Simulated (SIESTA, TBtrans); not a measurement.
# 1,9-nonanedithiolate between adatoms on two Cu(111) faces, 3 x 3 cell: electron transport, part 2 of 2

A study of how the conductance of 1,9-nonanedithiolate between adatoms on two Cu(111) faces, 3 x 3 cell changes with the level of theory. The current runs along the third cell vector; the first and last atoms are layers of the leads.

SIESTA 5.4.2 and TBtrans 5.4.2; PBE, numerical atomic orbitals (DZP), PseudoDojo norm-conserving files converted to PSML; other levels are named step by step (the session's first sound run).

So far. Step 2 (Bulk run of the lead): SIESTA lists orbital radii in bohr. The longest on the lead's atoms, 6.29 bohr, is 3.33 Å, so two such orbitals overlap up to 6.66 Å; the nearest atoms of layers two apart are 8.54 Å apart. The projectors of the pseudopotentials let the Hamiltonian reach a little farther than the overlap. Step 3 (Self-consistent junction, 0 V, case PBE, DZP): This run is periodic; the leads' self-energies come in only at the next step.

In doubt: a PseudoDojo file used here is known to give poor structures and forces (steps 4, 5, 6), which bears on pressures, cells, forces and phonons.

**4. Transmission at zero bias, case PBE, DZP**

This step: PBE, numerical atomic orbitals (DZP), PseudoDojo norm-conserving files converted to PSML; Hamiltonian of the periodic cell between leads' self-energies (TBtrans 5.4.2).

T(E) comes from the Green function of the saved Hamiltonian with both leads attached, energy by energy.

Input file TBT.fdf:

```
TS.Voltage 0 eV
TBT.HS DEV.TSHS
%block TBT.k
  4 0 0 0.0
  0 4 0 0.0
  0 0 1 0.0
%endblock TBT.k
%block TBT.Contour.line
  from -1.02 eV to 1.02 eV
  delta 0.04 eV
  method mid-rule
%endblock TBT.Contour.line
TBT.T.Bulk true
TBT.DOS.Gf true
TBT.T.Eig 3
TBT.Elecs.Eta 0.0001 eV
%include DEV.fdf
```

Run with:

```bash
> OMP_NUM_THREADS=1 mpirun -n 4 tbtrans TBT.fdf > dzp.tbt0.out
```

The log of the run:

```text
[set-up: chosen lines alone; mixer, timer, moment and ruler lines and repeats of a warning are left out throughout]
                           *  WELCOME TO TBtrans  *
reinit: Reading from file TBT.fdf
reinit: System Label: DEV
tbt: Number of transport k-points = 10
tbt: Electronic temperature (reference)             =  300.0000 K
tbt: No applied bias
tbt:           >> Electrodes <<
tbt: >> Left
tbt:   Chemical shift                               =    0.000000 eV
tbt:   Electronic temperature                       =  300.000000 K
tbt:   Electrode self-energy imaginary Eta          =  0.1000E-03 eV
tbt: >> Right
tbt:   Chemical shift                               =    0.000000 eV
tbt:   Electronic temperature                       =  300.000000 K
tbt:   Electrode self-energy imaginary Eta          =  0.1000E-03 eV
ts:              >> TBtrans contour <<
 Left principal cell is perfect!
 Right principal cell is perfect!
Region (49): [A]-device
  [ 28 -- 76 ]
  [ 1 -- 27 ]
  [ 28 -- 38 ]
  [ 77 -- 103 ]
  [ 58 -- 76 ]
Region (5): [TRI] device region
tbt: [memory] sum of electrode and sparse: 59.846 MB
tbt: Estimated file size of DEV.TBT.nc: 3.216 MB
[...]
Currents (ensure entire Fermi function window):
Left -> Right, V [V] / I [A]:  0.00000     V /  0.00000     A
Left -> Right, V [V] / P [W]:  0.00000     V /  0.00000     W
```

It took 30 min on 4 MPI ranks of Arm Neoverse V1, shared host; peak memory 0.68 GiB.

Numbers from this step:

```yaml
transmission_at_the_fermi_level: 6.58e-5
open_channels_of_the_lead: 7.310
conductance: 5.93e-5 G₀
```

One spin. The transmission by energy, zero at the Fermi level:

| energy (eV) | transmission |
| --- | --- |
| -1.000 | 1.7e-4 |
| -0.920 | 2.4e-4 |
| -0.880 | 2.6e-4 |
| -0.800 | 2.4e-4 |
| -0.720 | 1.9e-4 |
| -0.600 | 1.2e-4 |
| -0.520 | 1.1e-4 |
| -0.440 | 1.1e-4 |
| -0.320 | 8.1e-5 |
| -0.240 | 5.8e-5 |
| -0.160 | 4.4e-5 |
| -0.040 | 4.5e-5 |
| 0.000 | 6.6e-5 |
| 0.040 | 7.8e-5 |
| 0.160 | 3.3e-5 |
| 0.240 | 2.4e-5 |
| 0.320 | 2.0e-5 |
| 0.440 | 1.8e-5 |
| 0.520 | 1.6e-5 |
| 0.600 | 1.6e-5 |
| 0.720 | 1.5e-5 |
| 0.800 | 1.6e-5 |
| 0.920 | 1.6e-5 |
| 1.000 | 1.3e-5 |

At the mean Fermi level; k in fractions of b1, b2. Transmission by k:

```csv
k1,k2,weight,t
-0.25,-5.90e-19,0.125,1.21e-4
0,0,0.0625,3.58e-5
0.5,1.18e-18,0.0625,2.93e-5
-0.25,0.25,0.125,3.04e-5
0,0.25,0.125,1.35e-4
0.25,0.25,0.125,1.21e-4
0.5,0.25,0.125,3.08e-5
-0.25,0.5,0.125,2.91e-5
0,0.5,0.0625,2.83e-5
0.5,0.5,0.0625,2.68e-5
```

One spin. The open channels of the lead by energy, zero at the Fermi level:

| energy (eV) | open channels of the lead |
| --- | --- |
| -1.000 | 5.69 |
| -0.960 | 5.69 |
| -0.880 | 5.81 |
| -0.840 | 5.81 |
| -0.800 | 5.81 |
| -0.720 | 5.81 |
| -0.680 | 5.81 |
| -0.640 | 5.81 |
| -0.560 | 6.56 |
| -0.520 | 6.56 |
| -0.440 | 6.56 |
| -0.400 | 6.56 |
| -0.360 | 6.56 |
| -0.280 | 7.31 |
| -0.240 | 7.68 |
| -0.200 | 7.68 |
| -0.120 | 7.68 |
| -0.080 | 7.31 |
| -0.040 | 7.31 |
| 0.000 | 7.31 |
| 0.040 | 7.31 |
| 0.080 | 7.31 |
| 0.120 | 7.31 |
| 0.200 | 7.31 |
| 0.240 | 7.31 |
| 0.280 | 7.31 |
| 0.360 | 7.31 |
| 0.400 | 7.31 |
| 0.440 | 7.31 |
| 0.520 | 7.31 |
| 0.560 | 7.31 |
| 0.640 | 7.31 |
| 0.680 | 7.31 |
| 0.720 | 7.31 |
| 0.800 | 7.31 |
| 0.840 | 7.30 |
| 0.880 | 7.31 |
| 0.960 | 7.31 |
| 1.000 | 7.31 |

Table of eigenchannel transmission by energy, zero at the Fermi level:

| energy (eV) | channel 1 | channel 2 |
| --- | --- | --- |
| -1.000 | 1.7e-4 | 4.2e-6 |
| -0.920 | 2.4e-4 | 3.6e-6 |
| -0.800 | 2.3e-4 | 3.3e-6 |
| -0.720 | 1.8e-4 | 3.6e-6 |
| -0.600 | 1.2e-4 | 5.2e-6 |
| -0.520 | 9.9e-5 | 8.8e-6 |
| -0.440 | 9.0e-5 | 1.8e-5 |
| -0.320 | 5.7e-5 | 2.4e-5 |
| -0.240 | 4.7e-5 | 1.1e-5 |
| -0.160 | 3.8e-5 | 5.6e-6 |
| -0.040 | 4.2e-5 | 2.1e-6 |
| 0.000 | 6.4e-5 | 1.6e-6 |
| 0.040 | 7.6e-5 | 1.3e-6 |
| 0.160 | 3.2e-5 | 8.3e-7 |
| 0.240 | 2.3e-5 | 6.8e-7 |
| 0.320 | 2.0e-5 | 5.8e-7 |
| 0.440 | 1.7e-5 | 4.8e-7 |
| 0.520 | 1.6e-5 | 4.3e-7 |
| 0.600 | 1.5e-5 | 4.0e-7 |
| 0.720 | 1.5e-5 | 3.6e-7 |
| 0.800 | 1.5e-5 | 3.4e-7 |
| 0.920 | 1.6e-5 | 2.3e-7 |
| 1.000 | 1.3e-5 | 2.2e-7 |

The conductance is 5.9e-5 G0. The largest eigenchannels at the Fermi level pass 6.4e-5 and 1.6e-6 (means over the transverse mesh). By hand: With G0 = 2e²/h = 77.48 µS, G = 5.9e-5 × 77.48 µS = 0.00460 µS, a resistance of 218 MΩ a cell.

**5. The junction at zero bias, case basis SZP**

This step: PBE, numerical atomic orbitals (SZP), PseudoDojo norm-conserving files converted to PSML; periodic run of the junction (SIESTA 5.4.2).

Changed here: basis SZP. A smaller basis is cheaper as a rule and a larger one more complete; the conductance shows what that is worth. The electrode was run again at this level first.

Input file DEV.fdf:

```
SystemLabel DEV
NumberOfAtoms 103
NumberOfSpecies 4
%block ChemicalSpeciesLabel
  1 29 Cu
  2 16 S
  3 1 H
  4 6 C
%endblock ChemicalSpeciesLabel
LatticeConstant 1.0 Ang
%block LatticeVectors
  7.721606 0.000000 0.000000
  3.860803 6.687107 0.000000
  0.000000 0.000000 32.595282
%endblock LatticeVectors
AtomicCoordinatesFormat Ang
%block AtomicCoordinatesAndAtomicSpecies
  0.000000 0.000000 1.050777 1
  1.286934 2.229036 1.050777 1
  2.573869 4.458071 1.050777 1
  2.573869 0.000000 1.050777 1
  3.860803 2.229036 1.050777 1
  5.147737 4.458071 1.050777 1
  5.147737 0.000000 1.050777 1
  6.434672 2.229036 1.050777 1
  7.721606 4.458071 1.050777 1
  1.286934 0.743012 3.152332 1
  2.573869 2.972048 3.152332 1
  3.860803 5.201083 3.152332 1
  3.860803 0.743012 3.152332 1
  5.147737 2.972048 3.152332 1
  6.434672 5.201083 3.152332 1
  6.434672 0.743012 3.152332 1
  7.721606 2.972048 3.152332 1
  9.008540 5.201083 3.152332 1
  2.573869 1.486024 5.253887 1
  3.860803 3.715059 5.253887 1
  5.147737 5.944095 5.253887 1
  5.147737 1.486024 5.253887 1
  6.434672 3.715059 5.253887 1
  7.721606 5.944095 5.253887 1
  7.721606 1.486024 5.253887 1
  9.008540 3.715059 5.253887 1
  10.295475 5.944095 5.253887 1
  3.860803 2.229036 7.145287 1
  4.954264 4.140935 7.841614 2
  7.024953 4.981273 8.706885 3
[... 67 atom lines left out ...]
  5.147737 1.486024 31.544505 1
  6.434672 3.715059 31.544505 1
  7.721606 5.944095 31.544505 1
  7.721606 1.486024 31.544505 1
  9.008540 3.715059 31.544505 1
  10.295475 5.944095 31.544505 1
%endblock AtomicCoordinatesAndAtomicSpecies
XC.Functional GGA
XC.Authors PBE
PAO.BasisSize SZP
PAO.EnergyShift 0.01 Ry
PAO.SplitNorm 0.15
Mesh.Cutoff 300 Ry
ElectronicTemperature 300 K
Spin non-polarized
MaxSCFIterations 200
SCF.MustConverge true
SCF.DM.Tolerance 0.0001
SCF.H.Tolerance 0.001 eV
SCF.Mixer.Method Pulay
SCF.Mixer.Weight 0.05
SCF.Mixer.History 10
WriteMullikenPop 1
%block kgrid.MonkhorstPack
  4 0 0 0.0
  0 4 0 0.0
  0 0 2 0.0
%endblock kgrid.MonkhorstPack
%block TS.Elecs
  Left
  Right
%endblock TS.Elecs
%block TS.Elec.Left
  HS ELEC.TSHS
  chemical-potential Left
  semi-inf-direction -A3
  electrode-position 1
  bulk false
  Eta 0.0001 eV
  Out-of-core true
  tbt.Out-of-core false
%endblock TS.Elec.Left
%block TS.Elec.Right
  HS ELEC.TSHS
  chemical-potential Right
  semi-inf-direction +A3
  electrode-position end -1
  bulk false
  Eta 0.0001 eV
  Out-of-core true
  tbt.Out-of-core false
%endblock TS.Elec.Right
%block TS.ChemPots
  Left
  Right
%endblock TS.ChemPots
%block TS.ChemPot.Left
  mu V/2
  contour.eq
    begin
      C-Left
      T-Left
    end
%endblock TS.ChemPot.Left
%block TS.Contour.C-Left
  part circle
  from -130.0 eV + V/2 to -10 kT + V/2
  points 40
  method g-legendre
%endblock TS.Contour.C-Left
%block TS.Contour.T-Left
  part tail
  from prev to inf
  points 10
  method g-fermi
%endblock TS.Contour.T-Left
%block TS.ChemPot.Right
  mu -V/2
  contour.eq
    begin
      C-Right
      T-Right
    end
%endblock TS.ChemPot.Right
%block TS.Contour.C-Right
  part circle
  from -130.0 eV - V/2 to -10 kT - V/2
  points 40
  method g-legendre
%endblock TS.Contour.C-Right
%block TS.Contour.T-Right
  part tail
  from prev to inf
  points 10
  method g-fermi
%endblock TS.Contour.T-Right
TS.Elecs.Neglect.Principal true
TS.Contours.Eq.Pole 2.5 eV
%block TS.Contours.nEq
  neq
%endblock TS.Contours.nEq
%block TS.Contour.nEq.neq
  part line
  from -|V|/2 - 5 kT to |V|/2 + 5 kT
  delta 0.02 eV
  method mid-rule
%endblock TS.Contour.nEq.neq
SaveElectrostaticPotential true
DM.UseSaveDM true
SolutionMethod diagon
TS.HS.Save true
```

Run with:

```bash
> OMP_NUM_THREADS=1 mpirun -n 4 siesta DEV.fdf > szp.scf0.out
```

The log of the run:

```text
[...]
initatomlists: Number of atoms, orbitals, and projectors:    103  1133  1530
siesta: k-grid: Number of k-points = 23
Attempting to read DM from file... Failed...
InitMesh: MESH = 72 x 72 x 360 = 1866240
[...]
iscf     Eharris(eV)        E_KS(eV)     FreeEng(eV)     dDmax    Ef(eV) dHmax(eV)
[...]
scf:   28  -384025.651265  -384025.651253  -384025.716974  0.000120 -2.672502  0.003504
   scf:   29  -384025.651282  -384025.651269  -384025.716984  0.000209 -2.672263  0.003793
   scf:   30  -384025.651273  -384025.651271  -384025.716985  0.000057 -2.672311  0.001021
   scf:   31  -384025.651273  -384025.651272  -384025.716985  0.000017 -2.672362  0.000876
[...]
SCF Convergence by DM+H criterion
max |DM_out - DM_in|         :     0.0000173119
max |H_out - H_in|      (eV) :     0.0008756958
SCF cycle converged after 31 iterations
siesta:         Total = -384025.651272
siesta:         Fermi =      -2.672362
dhscf: Vacuum level (max, mean) =    2.045049    1.537164 eV
Job completed
```

It took 27 min on 4 MPI ranks; peak memory 1.5 GiB.

This step gave:

```yaml
free_energy: -384025.7170 eV
fermi_energy: -2.672 eV
orbitals: 1133
```

The largest force on an atom between the electrode layers is 2.6 eV/Å, so this geometry lies well off its minimum at this level.

**6. Transmission at zero bias, case basis SZP**

This step: PBE, numerical atomic orbitals (SZP), PseudoDojo norm-conserving files converted to PSML; Hamiltonian of the periodic cell between leads' self-energies (TBtrans 5.4.2).

TBT.fdf is that of step 4.

Run with:

```bash
> OMP_NUM_THREADS=1 mpirun -n 4 tbtrans TBT.fdf > szp.tbt0.out
```

The log of the run:

```text
[set-up: chosen lines alone; mixer, timer, moment and ruler lines and repeats of a warning are left out throughout]
                           *  WELCOME TO TBtrans  *
reinit: Reading from file TBT.fdf
reinit: System Label: DEV
tbt: Number of transport k-points = 10
tbt: Electronic temperature (reference)             =  300.0000 K
tbt: No applied bias
tbt:           >> Electrodes <<
tbt: >> Left
tbt:   Chemical shift                               =    0.000000 eV
tbt:   Electronic temperature                       =  300.000000 K
[...]
tbt:   Electronic temperature                       =  300.000000 K
tbt:   Electrode self-energy imaginary Eta          =  0.1000E-03 eV
ts:              >> TBtrans contour <<
 Left principal cell is perfect!
 Right principal cell is perfect!
Region (49): [A]-device
  [ 28 -- 76 ]
  [ 1 -- 27 ]
  [ 28 -- 38 ]
  [ 77 -- 103 ]
  [ 58 -- 76 ]
Region (5): [TRI] device region
tbt: [memory] sum of electrode and sparse: 33.492 MB
tbt: Estimated file size of DEV.TBT.nc: 2.229 MB
[...]
Currents (ensure entire Fermi function window):
Left -> Right, V [V] / I [A]:  0.00000     V /  0.00000     A
Left -> Right, V [V] / P [W]:  0.00000     V /  0.00000     W
```

The job ended after 9.9 min (4 MPI ranks; peak memory 0.43 GiB).

This step gave:

```
transmission at the Fermi level : 2.21e-5
conductance                     : 2.58e-5 G₀
```

One spin. Transmission against energy, zero at the Fermi level:

| energy (eV) | transmission |
| --- | --- |
| -1.000 | 7.0e-5 |
| -0.960 | 8.8e-5 |
| -0.880 | 1.2e-4 |
| -0.840 | 1.2e-4 |
| -0.800 | 1.1e-4 |
| -0.720 | 8.6e-5 |
| -0.680 | 7.5e-5 |
| -0.640 | 6.5e-5 |
| -0.560 | 5.1e-5 |
| -0.520 | 4.7e-5 |
| -0.440 | 5.1e-5 |
| -0.400 | 5.2e-5 |
| -0.360 | 5.0e-5 |
| -0.280 | 4.0e-5 |
| -0.240 | 3.5e-5 |
| -0.200 | 3.0e-5 |
| -0.120 | 2.4e-5 |
| -0.080 | 2.2e-5 |
| -0.040 | 2.0e-5 |
| 0.000 | 2.2e-5 |
| 0.040 | 3.2e-5 |
| 0.080 | 4.4e-5 |
| 0.120 | 3.9e-5 |
| 0.200 | 2.1e-5 |
| 0.240 | 1.7e-5 |
| 0.280 | 1.5e-5 |
| 0.360 | 1.3e-5 |
| 0.400 | 1.2e-5 |
| 0.440 | 1.2e-5 |
| 0.520 | 1.1e-5 |
| 0.560 | 1.1e-5 |
| 0.640 | 1.1e-5 |
| 0.680 | 1.1e-5 |
| 0.720 | 1.1e-5 |
| 0.800 | 1.1e-5 |
| 0.840 | 1.2e-5 |
| 0.880 | 1.2e-5 |
| 0.960 | 1.3e-5 |
| 1.000 | 1.1e-5 |

The conductance is 2.6e-5 G0, 0.44 times that of the case PBE, DZP. That is a thermal mean; T at the Fermi level itself gives 2.2e-5 G0, and T(E) is not smooth near it. The largest eigenchannels at the Fermi level pass 2.1e-5 and 1.0e-6 (means over the transverse mesh).

**7. The ladder of levels**

This step: transmission of one junction over levels of basis, functional and code, with cost (SIESTA post-processed).

The levels are set side by side. They share one geometry, unless a row names other leads, so they differ by the settings that each row names.

Times from shared hosts. Ladder, by row:

```csv
level,program,"T at E_F, sum over listed spins",conductance (G0),r.m.s. of T(E) from the first row,"core-minutes, all zero-bias steps"
"PBE, DZP",TBtrans,6.58e-5,5.93e-5,0,400.5
basis SZP,TBtrans,2.21e-5,2.58e-5,5.71e-5,154.7
```

1e-10 stands for smaller values and for energies where a level's lead has no channel. The transmission by energy, zero at the Fermi level:

```csv
energy (eV),"PBE, DZP",basis SZP
-1.000,1.7e-4,7.0e-5
-0.920,2.4e-4,1.1e-4
-0.880,2.6e-4,1.2e-4
-0.800,2.4e-4,1.1e-4
-0.720,1.9e-4,8.6e-5
-0.600,1.2e-4,5.7e-5
-0.520,1.1e-4,4.7e-5
-0.440,1.1e-4,5.1e-5
-0.320,8.1e-5,4.5e-5
-0.240,5.8e-5,3.5e-5
-0.160,4.4e-5,2.7e-5
-0.040,4.5e-5,2.0e-5
0.000,6.6e-5,2.2e-5
0.040,7.8e-5,3.2e-5
0.160,3.3e-5,2.8e-5
0.240,2.4e-5,1.7e-5
0.320,2.0e-5,1.4e-5
0.440,1.8e-5,1.2e-5
0.520,1.6e-5,1.1e-5
0.600,1.6e-5,1.1e-5
0.720,1.5e-5,1.1e-5
0.800,1.6e-5,1.1e-5
0.920,1.6e-5,1.5e-5
1.000,1.3e-5,1.1e-5
```

**8. What came out**

```
conductance, PBE, DZP  : 5.9e-5 G₀
conductance, basis SZP : 2.6e-5 G₀
```

What this shows: The conductance is 5.9e-5 G0 by PBE, DZP and spans 2.6e-5 (basis SZP) to 5.9e-5 G0 (PBE, DZP) over the 2 levels of the ladder counted here; side tests aren't counted. So the choice decides the result. Among rungs that give a conductance the cost spans 155 to 401 core-minutes on shared hosts, where costs within about 30 % count as alike and the number of cycles enters too; no other level comes within 10 % of the conductance by PBE, DZP. The geometry stands as built, unrelaxed; at zero bias the first case bears forces up to 1.6 eV/Å on atoms away from the electrode layers. Semilocal functionals misplace molecular levels, as a rule towards the Fermi level. The lower face lies in the electrode layer itself, so the junction's own Hamiltonian is kept there and the leads enter by their self-energies alone. The chain is not all-trans: it holds at least one gauche torsion along the backbone. In the case PBE, DZP T(E) doesn't run one way near the Fermi level; it lies from 3.5e-5 to 7.8e-5 within 0.08 eV. The transverse mesh and the energy step were not refined, so the conductance is not shown to be converged. Of the session's 7 records, 1 is not shown: repeated electrode runs and relaxations, cycles of the same form as earlier ones, some side tests of settings, or summaries that rest on unsound runs.

[Logs are printed without paths, hosts, clocks, repeated set-up lines and the standing remarks that a program may print on its own settings, such as how far it seeks lower states.]

[Hosts, paths, dates, database ids (printed as entryN), source tags and the programs' standing remarks are cut or masked in the printed files.]

[The hand estimate by Mott's formula is printed only where it lies within 25 % of the full integral.]
